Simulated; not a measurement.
# One crystal, many levels of theory: ZrSe2 (1T monolayer)

Aim: the gap of ZrSe2 (1T monolayer) at several levels of theory on one structure, with the time that each takes.

Method: density functionals, hybrids and G0W0, plane waves, PAW.

In doubt: masses and optical values from hybrid runs of this build are listed as unsure (step 6), which bears on the screening that GW takes from such a start.

### Step 1. Set-up

The cell holds 3 atoms: 1 Zr and 2 Se. Its edges and angles: a = 3.718 Å, b = 3.718 Å, c = 29.400 Å, α = 90.0°, β = 90.0°, γ = 120.0°. Vacuum lies along c.

The structure was relaxed with LDA. The runs that relaxed it are not among those shown. The default PAW set here is soft_2. Its files were made with PBE. The Coulomb interaction is cut off across the vacuum.

### Step 2. LDA on the 6×6×1 mesh

The cheap functional maps the bands first; the places of the edges decide which points the dearer methods must see.

This step: DFT, LDA, plane waves, PAW.

Input file input.yaml:

```yaml
crystal:
  lattice:
    - [3.7181811672, 0.0, 0.0]
    - [-1.8590905836, 3.2200393467, 0.0]
    - [0.0, 0.0, 29.4]
  atoms:
    - { symbol: Zr, position: [0.0, 0.0, 0.5] }
    - { symbol: Se, position: [0.3333333333, 0.6666666667, 0.5531120777] }
    - { symbol: Se, position: [0.6666666667, 0.3333333333, 0.4468879223] }
  periodic: [true, true, false]
kpoints:
  mp_grid: { grid: [6, 6, 1] }
  band_path:
    path:
      - [0, 0, 0]
      - [0.5, 0, 0]
      - [0.3333333333333, 0.3333333333333, 0]
      - [0, 0, 0]
    npoints: 10
hamiltonian:
  xc: lda
scf:
  occupations: { method: fermi_dirac, width: 0.02 }
  n_extra_bands: 5
output:
  eigenvalues: true
  forces: true
  stress: true
  write_density: true
  write_potential: true
  elf: true
  volumetric_format: npy
```

Command:

```
dft run input.yaml --threads 4 --pin off --max-ram 17510MiB --backend cpu --events-out ev --progress --plain --runs-dir out
```

Numbers of over 12 decimals in the logs are rounded to 6 here.

Log:

```text
scf.n_extra_bands = 5 over 22 filled bands (N_el = 44.0): the run solves 27 bands
Engine: dft, aarch64-unknown-linux-gnu
Pseudopotentials: kind: paw
Pseudopotential: Zr, paw, valence charge 12, recommended cutoff 420 eV (normal), Zr.paw
Pseudopotential: Se, paw, valence charge 16, recommended cutoff 420 eV (normal), Se.paw
Functional definition: SPW92
  exchange = slater_x
  correlation = pw_c
Crystal: 3 atoms, lattice volume = 351.997 Å³
Basis set: ecut = 420 eV, 6879 PW (Γ)
Bands: 27, of which v1, the nominal top of the filled ones, is band 22 counted from 1 (21 counted from 0)
Symmetry: 12 space group operations
Space group: P-3m1 (ITA 164), of the structure as read, at distance tolerance 7.1e-5 Å
k-points: 7 of 36
Non-local potential: Zr, projectors of the file, l = 0: 3, l = 1: 2, l = 2: 2, l = 3: 2
Non-local potential: Se, projectors of the file, l = 0: 2, l = 1: 2, l = 2: 3, l = 3: 1
PAW form: soft (Blöchl's): semilocal exchange-correlation on the pseudo side does not see the compensation charge
PAW frozen core: Zr, regenerated for the run's functional, and the local potential with it (the file was generated under x = pbe(κ = 0.804, μ = 0.219515), c = pbe(β = 0.066725))
PAW frozen core: Se, regenerated for the run's functional, and the local potential with it (the file was generated under x = pbe(κ = 0.804, μ = 0.219515), c = pbe(β = 0.066725))
PAW one-centre angular grid: Zr, 590 points (default); XC on 64 Gauss nodes
PAW one-centre angular grid: Se, 590 points (default); XC on 64 Gauss nodes
Initial density: superposition of atomic densities (neutral atoms: chi_scale 0, normalization atom), corrected by the library's trained network
Initial wavefunctions: pseudopotential atomic-orbital guess
Functional: x = slater, c = lda
SCF iter   1: F=—  HF=-14847.832256 eV  |F-HF|=—  |Δ(HF+E_count)|=         —  Δρ=2.12e-3  dr2=5.71e-3  ethr=1.77e-3  ⟨swp⟩=12.1  Hψ=1101  notcnv=0
preconditioner: auto → Resta (q_TF=auto, 1.929 Å⁻¹)  ε∞=2.0  [insulator: Δε(μ)=0.300 eV  Ē_g=7.989 eV  σ=0.020 eV  W_gap=1.00  n_scr=18 (ndim 8)  ℏωp=7.9 eV  f_vac=0.770  D(μ)=0.01/eV (n_scr^D=0)  ε∞_Penn≈2.0  vacuum switching on, ρ_ref=4.6e-3 e/Å³]
SCF iter   2: F=—  HF=-14847.827295 eV  |F-HF|=—  |Δ(HF+E_count)|=   4.96e-3  Δρ=1.08e-3  dr2=1.53e-3  ethr=1.30e-5  ⟨swp⟩=3.7  Hψ=542  notcnv=0  defer=5
SCF iter   3: F=—  HF=-14847.827800 eV  |F-HF|=—  |Δ(HF+E_count)|=   5.05e-4  Δρ=3.42e-4  dr2=1.34e-3  ethr=3.48e-6  ⟨swp⟩=3.3  Hψ=335  notcnv=0  defer=5
SCF iter   4: F=—  HF=-14847.827587 eV  |F-HF|=—  |Δ(HF+E_count)|=   2.12e-4  Δρ=7.82e-5  dr2=2.27e-5  ethr=3.05e-6  ⟨swp⟩=2.7  Hψ=286  notcnv=0  defer=5
SCF iter   5: F=—  HF=-14847.827579 eV  |F-HF|=—  |Δ(HF+E_count)|=   8.82e-6  Δρ=2.25e-5  dr2=1.65e-6  ethr=5.16e-8  ⟨swp⟩=3.3  Hψ=368  notcnv=0  defer=5
SCF iter   6: F=—  HF=-14847.827580 eV  |F-HF|=—  |Δ(HF+E_count)|=   1.48e-6  Δρ=7.45e-6  dr2=2.69e-7  ethr=3.74e-9  ⟨swp⟩=3.0  Hψ=393  notcnv=0  defer=5
SCF iter   7: F=-14847.827580 eV  HF=-14847.827580 eV  |F-HF|=1.40e-7  |Δ(HF+E_count)|=   5.52e-8  Δρ=3.17e-6  dr2=3.06e-8  ethr=2.27e-10  ⟨swp⟩=20.1  Hψ=1856  notcnv=0
SCF 1 converged in 7 iterations: F = -14847.827580 eV  dr2 = 3.06e-8
[...]
NSCF: frozen V_eff on 31 k-points
WARN: The output density's exchange-correlation potential varies sharply where the density is thin. Do not read a vacuum level from v_tot or v_xc, or from such a field of the output density. On a cell that repeats whose density bears no net charge and no dipole along the vacuum's axis use v_es (v_loc + v_h of the components); under efield.dipole_correction with no amplitude use v_es + v_field, which holds any externa [...]
SCF converged after 7 iterations
Free energy (F): -14847.827580 eV
Harris-Foulkes:  -14847.827580 eV  (|F-HF|=1.40e-7)
Internal energy: -14847.827551 eV  (E = F + TS)
E sigma→0 (E₀):  -14847.827565 eV
Entropy (-TS):   -0.000030 eV (-0.010 meV/atom)
Fermi energy:    -5.537419 eV
--- Per-component energies (eV) ---
  E_band       = -1534.431128
  E_kinetic    = 573.972903
  E_local      = -89234.670275  (includes V_loc(G=0)·N_el)
  E_nonlocal   = -1096.941116
  E_hartree    = 44133.392898
  E_xc         = -369.146339
  E_vxc        = -389.468504  (∫ρ·V_xc dr)
  E_paw        = -6501.641108  (= ΣΔE_a)
  E_vpaw       = 345.871142  (= ΣTr[D̂ρ^β])
  E_aug_tail   = -0.001186  (compensation charges beyond the density's cutoff)
  E_ewald      = 37642.401547
  E_core_change = 4.805125  (= ΣΔE_core)
  E_smearing   = -0.000030  (= −TS)
  E_closure    = 0.000000  (closes the sum)
  Σ components = -14847.827580   (vs F -14847.827580, Δ=0.00e0)
--- Forces (eV/Å), atoms counted from 1 ---
  atom   1  Zr    -0.00000000    -0.00000000     0.00000000
  atom   2  Se     0.00000000     0.00000000     0.00520530
  atom   3  Se    -0.00000000    -0.00000000    -0.00520530
  max |Σ_I F_I| component: 1.05e-30 eV/Å
--- 2D stress c σ (N/m, compression-positive) ---
        0.028125       0.000000       0.000000
        0.000000       0.028125       0.000000
        0.000000       0.000000       0.000000
  P = ½ c Tr σ = 0.0281 N/m
--- Band table (eV; the first three rows and the last of 7) ---
  k-point 0: bands = [... 18 lower, -8.3528, -6.9953, -5.6800, -5.6800, -4.6805, -4.6805, -4.0821, -1.1810, ... 1 higher]
  k-point 1: bands = [... 18 lower, -8.2249, -7.4274, -6.4983, -6.4255, -4.7278, -3.8510, -3.5614, -2.0403, ... 1 higher]
  k-point 2: bands = [... 18 lower, -8.5908, -8.1906, -6.9450, -6.8229, -5.2015, -3.2406, -2.9847, -1.3319, ... 1 higher]
  k-point 6: bands = [... 18 lower, -9.3423, -7.9467, -7.9467, -7.8032, -3.8801, -3.2685, -3.2685, -1.1541, ... 1 higher]
```

Elapsed: 3.6 s, on 4 threads of Arm Neoverse V1, shared host; peak memory 0.63 GiB; 11 s of CPU time.

The column dr2 measures how far the density is from self-consistency, as an energy; F and HF (Harris–Foulkes) agree once it is small.

This step gave:

```
filled bands                    : 22
gap                             : 0.2934 eV
valence top at                  : Γ
conduction bottom at            : M
least direct gap                : 0.9996 eV
cell height                     : 29.4 Å
thickness between outer atoms   : 3.123 Å
ionisation potential (top face) : 5.680 eV
electron affinity (top face)    : 5.387 eV
```

The gap is indirect, with the least direct gap 0.71 eV higher.

### Step 3. LDA+SOC on the 6×6×1 mesh

Spin-orbit coupling can split or shift the edges; a non-collinear run measures by how much.

This step: DFT, LDA with spin-orbit coupling, plane waves, PAW.

input.yaml, the sections that differ from step 2:

```yaml
kpoints:
  mp_grid: { grid: [6, 6, 1] }
  band_path:
    path: [[0.0, 0.0, 0.0], [0.5, 0.0, 0.0], [0.3333333333, 0.3333333333, 0.0]]
    npoints: 1
scf:
  occupations: { method: fermi_dirac, width: 0.02 }
  n_extra_bands: 10
magnetization:
  noncollinear: true
  spin_orbit: true
output:
  eigenvalues: true
  forces: true
  stress: true
# crystal, hamiltonian: as in step 2
```

Log:

```text
[...]
non-collinear run that drives no moment, with spin-orbit: no starting moment large enough to seed its density (crystal.atoms[].spin), no starting occupations that ask for one, no magnetisation constraint and no magnetic field, so the semilocal B_xc is pinned to zero
Crystal: 3 atoms, lattice volume = 351.997 Å³
Basis set: ecut = 420 eV, 6879 PW (Γ)
Bands: 54, of which v1, the nominal top of the filled ones, is band 44 counted from 1 (43 counted from 0)
Symmetry: 12 space group operations + 12 with time reversal
[...]
k-points: 7 of 36
Projection manifold: j_resolved (fully-relativistic pseudo-atomic orbitals)
[...]
Fermi energy:    -5.459255 eV
[...]
--- Forces (eV/Å), atoms counted from 1 ---
  atom   1  Zr     0.00000000    -0.00000000     0.00000000
  atom   2  Se     0.00000000     0.00000000     0.01176047
  atom   3  Se    -0.00000000    -0.00000000    -0.01176047
  max |Σ_I F_I| component: 9.25e-18 eV/Å
--- 2D stress c σ (N/m, compression-positive) ---
        0.010579      -0.000000       0.000000
       -0.000000       0.010579       0.000000
        0.000000       0.000000       0.000000
  P = ½ c Tr σ = 0.0106 N/m
--- Band table (eV; the first three rows and the last of 7) ---
  k-point 0: bands = [... 40 lower, -5.8179, -5.8179, -5.5138, -5.5138, -4.6819, -4.6819, -4.6720, -4.6720, ... 6 higher]
  k-point 1: bands = [... 40 lower, -6.5663, -6.5663, -6.3377, -6.3377, -4.7233, -4.7233, -3.8501, -3.8501, ... 6 higher]
  k-point 2: bands = [... 40 lower, -7.0206, -7.0206, -6.7457, -6.7457, -5.1964, -5.1964, -3.2405, -3.2405, ... 6 higher]
  k-point 6: bands = [... 40 lower, -7.9410, -7.9410, -7.7720, -7.7720, -3.8763, -3.8763, -3.3102, -3.3102, ... 6 higher]
[key lines of the parts left out:]
SCF converged after 9 iterations
Magnetization: |M| = 0.0000 μB,  M = (+0.0000, +0.0000, +0.0000) μB
Free energy (F): -14848.960577 eV
```

Elapsed: 12 s, on 4 threads; peak memory 1.4 GiB.

Numbers from this step:

- gap: 0.1319 eV
- valence top at: Γ
- conduction bottom at: M
- least direct gap: 0.8319 eV
- cell height: 29.4 Å
- thickness between outer atoms: 3.123 Å
- ionisation potential (top face): 5.514 eV
- electron affinity (top face): 5.382 eV

The gap stands −0.16 eV against LDA.

### Step 4. HSE06 on the 6×6×1 mesh

The screened hybrid is the usual rung above semilocal functionals: a quarter of exact exchange, cut off beyond a few ångström.

This step: DFT, HSE06, plane waves, PAW.

input.yaml, the sections that differ from step 3:

```yaml
hamiltonian:
  xc: hse06
scf:
  occupations: { method: fixed }
  n_extra_bands: 5
output:
  eigenvalues: true
# crystal, kpoints: as in step 3
# magnetization: removed
```

Log:

```text
[...]
davidson cushion auto → on  (no smearing: the cushion is to keep the highest requested band from converging to the state above it; pin scf.eigensolver.cushion to override)
Crystal: 3 atoms, lattice volume = 351.997 Å³
Basis set: ecut = 420 eV, 6879 PW (Γ)
Bands: 27, of which v1, the nominal top of the filled ones, is band 22 counted from 1 (21 counted from 0)
[... 1 set-up line as in the run before ...]
[...]
k-points: 7 of 36
[...]
k-point 0: bands = [... 18 lower, -8.9900, -7.4023, -6.0085, -6.0085, -4.1782, -4.1782, -3.4775, -0.6776, ... 1 higher]
  k-point 1: bands = [... 18 lower, -8.8608, -7.8418, -6.9009, -6.7557, -4.2409, -3.3076, -2.9527, -1.5095, ... 1 higher]
  k-point 2: bands = [... 18 lower, -9.2007, -8.8207, -7.4055, -7.2698, -4.7672, -2.5658, -2.2803, -0.7475, ... 1 higher]
  k-point 6: bands = [... 18 lower, -10.0438, -8.5318, -8.5318, -8.4016, -3.2483, -2.6094, -2.6094, -0.5830, ... 1 higher]
  the weakly bound empty levels are not read free of the cell's end (exact_exchange)
[key lines of the parts left out:]
Free energy (F): -15131.613956 eV
Fermi energy:    -6.008490 eV
```

It took 69 s on 4 threads; peak memory 5 GiB; 4.2 min of CPU time.

This step gave:

```
gap                             : 1.023 eV
valence top at                  : Γ
conduction bottom at            : M
least direct gap                : 1.830 eV
ionisation potential (top face) : 6.008 eV
electron affinity (top face)    : 4.985 eV
```

The gap stands +0.73 eV against LDA.

### Step 5. G0W0@LDA, 6×6×1 mesh, 418 empty bands, screening to 65 eV

G0W0 replaces the xc potential by the self-energy, built once from these orbitals. Only a window of levels is corrected, while the sums run over the empty bands that the input names.

This step: G0W0 on LDA, plane waves, PAW.

Edit input.yaml of step 4 so:

```diff
@@ -12,11 +12,12 @@
   mp_grid: { grid: [6, 6, 1] }
-  band_path:
-    path: [[0.0, 0.0, 0.0], [0.5, 0.0, 0.0], [0.3333333333, 0.3333333333, 0.0]]
-    npoints: 1
 hamiltonian:
-  xc: hse06
+  xc: lda
 scf:
   occupations: { method: fixed }
-  n_extra_bands: 5
-output:
-  eigenvalues: true
+  convergence: { dr2_threshold: 1.0e-10 }
+gw:
+  n_empty_bands: 418
+  ecut_chi: 65.0
+  qp_bands: [v2, c2]
+  qp_kpoints: band_edges
+  screening: { model: contour_deformation }
```

Log:

```text
[...]
Crystal: 3 atoms, lattice volume = 351.997 Å³
Basis set: ecut = 420 eV, 6879 PW (Γ)
Bands: 27, of which v1, the nominal top of the filled ones, is band 22 counted from 1 (21 counted from 0)
[... 1 set-up line as in the run before ...]
[...]
k-points: 7 of 36
[...]
1    24     -3.8513   -11.2758    -4.8514   -16.8491  0.6584    -3.0676    -3.1295  root
[...]
5    21     -7.8859   -17.1877     2.1670   -14.8853  0.6488    -8.0224    -8.0213  root
     5    22     -7.2658   -17.2840     2.1912   -14.9056  0.6555    -7.4563    -7.4530  root
     5    23     -4.4895   -10.5365    -4.4632   -15.6687  0.6686    -3.7712    -3.8204  root
     5    24     -3.3405   -10.5573    -5.4352   -16.7438  0.6503    -2.5211    -2.5892  root
[key lines of the parts left out:]
SCF converged after 10 iterations
Free energy (F): -14847.827577 eV
Fermi energy:    -5.680287 eV
```

Wall time 2.3 min (4 threads); peak memory 2.6 GiB.

This step gave:

```
bands summed                                 : 440
plane waves in the screening matrix          : 465
G0W0 gap on the mesh                         : 1.020 eV
k of the valence top                         : 0, 0, 0
k of the conduction bottom                   : 0, -0.5, 0
starting gap on the mesh                     : 0.2933 eV
least direct G0W0 gap on the computed points : 1.831 eV
```

The gap on the mesh goes from 0.29 eV to 1.02 eV, a correction of +0.73 eV. Between the two edge states, bare exchange in place of the xc potential would open the gap by 6.14 eV, and correlation takes back 5.41 eV.

### Step 6. G0W0@HSE06, 6×6×1 mesh, 194 empty bands, screening to 39 eV

The same correction from a different start measures what one shot leaves open. Bands and cutoff are not those of the step before, so part of the change comes from them.

This step: G0W0 on HSE06, plane waves, PAW.

Edit input.yaml of step 5 so:

```diff
@@ -13,9 +13,8 @@
 hamiltonian:
-  xc: lda
+  xc: hse06
 scf:
   occupations: { method: fixed }
-  convergence: { dr2_threshold: 1.0e-10 }
 gw:
-  n_empty_bands: 418
-  ecut_chi: 65.0
+  n_empty_bands: 194
+  ecut_chi: 39
   qp_bands: [v2, c2]
```

Log:

```text
[...]
Crystal: 3 atoms, lattice volume = 351.997 Å³
Basis set: ecut = 420 eV, 6879 PW (Γ)
Bands: 27, of which v1, the nominal top of the filled ones, is band 22 counted from 1 (21 counted from 0)
[... 1 set-up line as in the run before ...]
[...]
k-points: 7 of 36
[...]
SCF iter   1: F=—  HF=-15125.974206 eV  |F-HF|=—  |Δ(HF+E_count)|=         —  Δρ=6.77e-4  dr2=4.06e-3  ethr=1.77e-3  ⟨swp⟩=7.7  Hψ=810  notcnv=0
[...]
1    23     -4.2409    -9.9641    -3.9547   -14.5839  0.7432    -3.5584    -3.5758  root
     1    24     -3.3076   -10.6815    -4.2609   -15.6322  0.7282    -2.5964    -2.6178  root
[...]
5    21     -8.4285   -17.2406     2.1876   -15.1860  0.7211    -8.2960    -8.2955  root
     5    22     -7.7790   -17.3090     2.1847   -15.2294  0.7320    -7.6744    -7.6739  root
     5    23     -4.0131    -9.9963    -3.8609   -14.5011  0.7396    -3.3521    -3.3692  root
     5    24     -2.6952   -10.1576    -4.5990   -15.4110  0.7196    -2.0225    -2.0408  root
[key lines of the parts left out:]
Free energy (F): -15131.613956 eV
Fermi energy:    -6.008490 eV
```

Wall time 4.1 min (4 threads); peak memory 8.4 GiB.

This step gave:

| Quantity | Value |
| --- | --- |
| bands summed | 216 |
| plane waves in the screening matrix | 167 |
| G0W0 gap on the mesh | 1.461 eV |
| k of the valence top | 0, 0, 0 |
| k of the conduction bottom | 0, -0.5, 0 |
| starting gap on the mesh | 1.023 eV |
| least direct G0W0 gap on the computed points | 2.328 eV |

Against the run with 6×6×1 mesh, 418 empty bands, screening to 65 eV on LDA, the gap moves by +0.44 eV, while the start moved by +0.73 eV.

### Step 7. The ladder

Times are wall times on 4 threads of Arm Neoverse V1, shared host, good to a factor of about two. G0W0 rows are gaps on the mesh, lowered by the amount that the mesh misses the start's edges, a rough step that assumes the same correction there, and left as they are where G0W0 moved an edge. Each GW time includes its own self-consistent start, and the row with a band path holds that path's cost.

```csv
level,mesh,"empty bands, cutoff",gap (eV),least direct gap (eV),time
LDA,6×6×1,-,0.29,1.00,3.6 s
LDA+SOC,6×6×1,-,0.13,0.83,12 s
HSE06,6×6×1,-,1.02,1.83,69 s
G0W0@LDA,6×6×1,"418, 65 eV",1.02,-,2.3 min
G0W0@HSE06,6×6×1,"194, 39 eV",1.46,-,4.1 min
```

### Step 8. Summary of results

```yaml
lda: 0.29 eV
lda_soc: 0.13 eV
hse06: 1.02 eV
g0w0_lda: 1.02 eV (440 bands)
g0w0_hse06: 1.46 eV (216 bands)
how_g0w0_is_read: gap on the mesh, lowered by the amount that the mesh misses the start's edges, a rough step that assumes the same correction there
known_limits: not at the basis limit; coarse mesh for a sheet; no spin-orbit coupling
```

The lowest rung within 0.25 eV of G0W0@LDA is HSE06 (1.02 eV), though that yardstick moves with the start of G0W0. Of the functionals, HSE06 lies nearest G0W0@LDA (+0.004 eV), at 0.49 times its time. The G0W0 values span 0.44 eV over their starting points, which themselves span 0.73 eV; the highest and lowest are at different counts of bands, so the spread is not like for like. Spin-orbit coupling changes the LDA gap by −0.16 eV; only rows marked SOC hold it. The G0W0 rows differ in bands and cutoff, so their differences hold a basis part of either sign. Bands and cutoff are finite, so the gap is not at the basis limit. The miss can reach some tenths of an eV and take either sign; the mesh is an error of its own. Mesh or cutoff lie under what a gap needs, so these runs test behaviour and cost; their gaps are not to be quoted. The mesh in the plane is coarse for a sheet; gap and any exciton binding can still move on denser ones.

[Paths, hosts, dates, memory and timing lines, banners, echoed tables and standing remarks are left out of the program output.]

[Logs are printed without paths, hosts, clocks, repeated set-up lines and the standing remarks that a program may print on its own settings, such as how far it seeks lower states.]

[Runs of the session that timed out or met a known fault of the program may be left out.]

[Cells called generated may have been cut or substituted from an entry of the Crystallography Open Database or the Materials Project.]

[Hosts, paths, dates, database ids (printed as entryN), source tags and the programs' standing remarks are cut or masked in the printed files.]
